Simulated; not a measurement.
## C in Pt(111), 2x2: scattering by a point defect

The cell holds 45 atoms: 44 Pt and 1 C. Its edges and angles: a = 5.546 Å, b = 5.546 Å, c = 24.958 Å, α = 86.8°, β = 93.2°, γ = 120.0°. It derives from Pt. Regions: lead, 24 atoms (24 Pt); scattering region, 21 atoms (20 Pt and 1 C). The structure is stacked along c, and the current runs across the ab planes.

| Property | Result |
| --- | --- |
| method | plane-wave DFT, PBE, PAW files; relaxation with the lead's layers held; PAW set soft_1 (and 2 further levels or steps) |
| program | unnamed code |
| settings of one run | cutoff 420 eV, 5×5×1 k-mesh, Fermi-Dirac occupations, smearing width 0.1 eV, face Pt(111), defect C, site octahedral interstitial, lateral cell 2x2, PAW set soft 1 |
| cost | 4 runs, 12 min in all on 4 threads of Intel Xeon Platinum 8488C (Sapphire Rapids), shared host (the runs of this entry) |
| notes | The program’s warnings: symmetry narrowed by constraints. Spin-orbit coupling is left out, which matters for Pt. |
| share of channels that pass, rigid | 0.659 |
| area resistance, rigid | 0.255 fΩ m² |
| resistivity per at.% from the area resistance, times 3/4, rigid | 3.38 µΩ cm |
| share of channels that pass, relaxed | 0.643 |
| area resistance, relaxed | 0.283 fΩ m² |
| resistivity per at.% from the area resistance, times 3/4, relaxed | 3.74 µΩ cm |

The plane of defects adds 0.28 fΩ m². Scaled to one atomic per cent that is 5.0 µΩ cm as it stands and 3.7 with the factor 3/4 for isotropic scattering on a spherical Fermi surface; with the reflection in place of the resistance taken as linear in the density it would be 2.4. These are rough estimates of the dilute value, not bounds. One C in each 2x2 cell reflects 36 % of the lead's channels.

[Hosts, paths, dates, database ids (printed as entryN), source tags and the programs' standing remarks are cut or masked in the printed files.]
